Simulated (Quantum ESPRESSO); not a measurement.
# Calculated records

```xyz
2
Lattice="0.000 2.248 2.248 2.248 0.000 2.248 2.248 2.248 0.000" Properties=species:S:1:pos:R:3 pbc="T T T" subject="How GaN (F-43m) screens a charge (Quantum ESPRESSO)" method="Quantum ESPRESSO plane-wave DFT, PBEsol, GBRV 1.5 PBEsol potentials; DFPT dielectric tensors, Born charges and zone-centre modes of the host (and 1 further level or step)" program="Quantum ESPRESSO 7.5" settings_of_one_run="pp set GBRV 1.5 PBEsol, k points 10x10x10 Gamma-centred, cutoff 544.228 eV, 16 bands, potential files N: n_pbesol_v1.2.uspp.F.UPF, Ga: ga_pbesol_v1.4.uspp.F.UPF, valence N: 5.0, Ga: 19.0 e, potential kinds N: us, Ga: us, cell from relaxed with Quantum ESPRESSO at this level in an earlier run" cost="2 runs, 61 s in all on 4 MPI ranks of Arm Neoverse V2, shared host (the runs of this entry)" electronic_dielectric_constant_mean="6.01" static_dielectric_constant_mean="10.54" lowest_optical_mode="539 cm⁻¹" highest_optical_mode_without_the_long_range_field="539 cm⁻¹"
Ga    0.000    0.000    0.000
N     1.124    1.124    1.124
```

[Logs are printed without paths, hosts, clocks, repeated set-up lines and the standing remarks that a program may print on its own settings, such as how far it seeks lower states.]

[Hosts, paths, dates, database ids (printed as entryN), source tags and the programs' standing remarks are cut or masked in the printed files.]
